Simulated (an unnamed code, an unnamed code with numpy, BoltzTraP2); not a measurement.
# ZnGeS2 (invented, CuAu-ordered zincblende type): hole mobility, acoustic against temperature, fitted and tested on a withheld row

System: ZnGeS2 (invented, CuAu-ordered zincblende type), 1 Zn, 1 Ge and 2 S in the cell, space group P-4m2. Cell as run: a = 3.856, b = 3.856, c = 5.964 Å, angles 90.0, 90.0, 90.0°, 4 atoms. From the study “ZnGeS2 (invented, CuAu-ordered zincblende type): polar coupling, polarons and model mobilities”.

Method: DFT LDA, scalar-relativistic, plane waves, PAW (unnamed code). Settings shared by all rows: cutoff 420 eV. The relaxation-time mobilities include in-scattering, computed again from the inputs after a first pass without it. The continuum model cannot tell whether a carrier traps itself on a few atoms, as holes do in many halides and oxides. Two models stand side by side: the polaron model dresses the carrier and counts polar modes alone, while the relaxation-time model keeps the bare mass and adds acoustic and impurity scattering, so their mobilities need not agree. Hellwarth's formula also reads low where kT is well under the phonon energy, by about 3kT/2ħω. These are closed-form models on parabolic, isotropic bands, good for trends.

Models at n = N_ionised = 1e16 cm^-3; no intervalley or optical deformation scattering.

The table, with one value held back:

```
temperature (K)  hole mobility, acoustic (cm²/Vs)
            100                             18200
            150                              9930
            200                              6450
            300                                 ?
            400                              2280
            500                              1630
            700                               985
```

**Question.** Fit the rows given and predict the hole mobility, acoustic at temperature = 300 K.

**Law.** Phonon-limited mobilities often follow a power of the temperature over a limited range, a straight line of ln μ against ln T. Only rows from 200 K up are used. In symbols, ln μ = c0 + c1 ln T, with hole mobility, acoustic in cm²/Vs.

**Fit.** Least squares on 4 rows: the means are 6.01388 for ln T and 7.69815 for ln μ; the sums about the means are Sxx = 0.841449 and Sxy = -1.26238. So c1 = Sxy/Sxx = -1.5002 and c0 = 7.69815 − c1 × 6.01388 = 16.72.

```
temperature (K)    ln T    ln μ  computed     fit  computed − fit
            200  5.2983  8.7718      6450  6447.8             2.2
            400  5.9915  7.7319      2280  2279.1             0.9
            500  6.2146  7.3963      1630  1630.9            -0.9
            700  6.5511  6.8926       985   984.4             0.6
```

The exponent is c1 = -1.5, so μ goes as T^-1.5 over this range. This recovers the T^(−3/2) law that the deformation-potential formula has built in.

**Prediction.** At temperature = 300 K, ln T = 5.7038, the fit gives ln μ = 8.1632, so the law predicts 3509.3 cm²/Vs. The computed value is 3510 cm²/Vs, within one unit of its last digit of the prediction. The row lies between fitted rows, so this is an interpolation.

Wall times in the study that this comes from, which may hold more runs than are used here (LDA, ZnGeS2, 4 atoms), all on 2 threads of Intel Xeon 6975P-C (Granite Rapids), shared host:

| program | run | k-mesh | cutoff | dense mesh | runs | wall time |
| --- | --- | --- | --- | --- | --- | --- |
| unnamed code | SCF | 6×6×4 | 420 eV | – | 1 | 1.9 s |
| unnamed code | cell relaxation | 6×6×4 | 420 eV | – | 1 | 18 s |
| unnamed code | cell relaxation | 10×10×6 | 420 eV | – | 2 | 20 to 25 s each |
| unnamed code | SCF, dense-mesh levels and bands, from a saved state | 10×10×6 | 420 eV | 16×16×10 | 1 | 16 s |
| unnamed code | SCF and states at listed k-points, from a saved state | 10×10×6 | 420 eV | – | 3 | 4.7 to 14 s each |
| BoltzTraP2 | BoltzTraP2 interpolation and integration | – | – | 16×16×10 | 1 | 3.7 s |
| unnamed code | relaxation of atoms and states at listed k-points | 8×8×6 | 420 eV | – | 6 | 8.3 to 25 s each |
| unnamed code | SCF | 8×8×6 | 420 eV | – | 1 | 1.9 s |
| unnamed code | DFPT phonons | 10×10×6 | 420 eV | – | 1 | 3.3 min |

[Launcher and loader lines and one remark on files are left out of these logs.]

[Logs are printed without paths, hosts, clocks, repeated set-up lines and the standing remarks that a program may print on its own settings, such as how far it seeks lower states.]

[Hosts, paths, dates, database ids (printed as entryN), source tags and the programs' standing remarks are cut or masked in the printed files.]
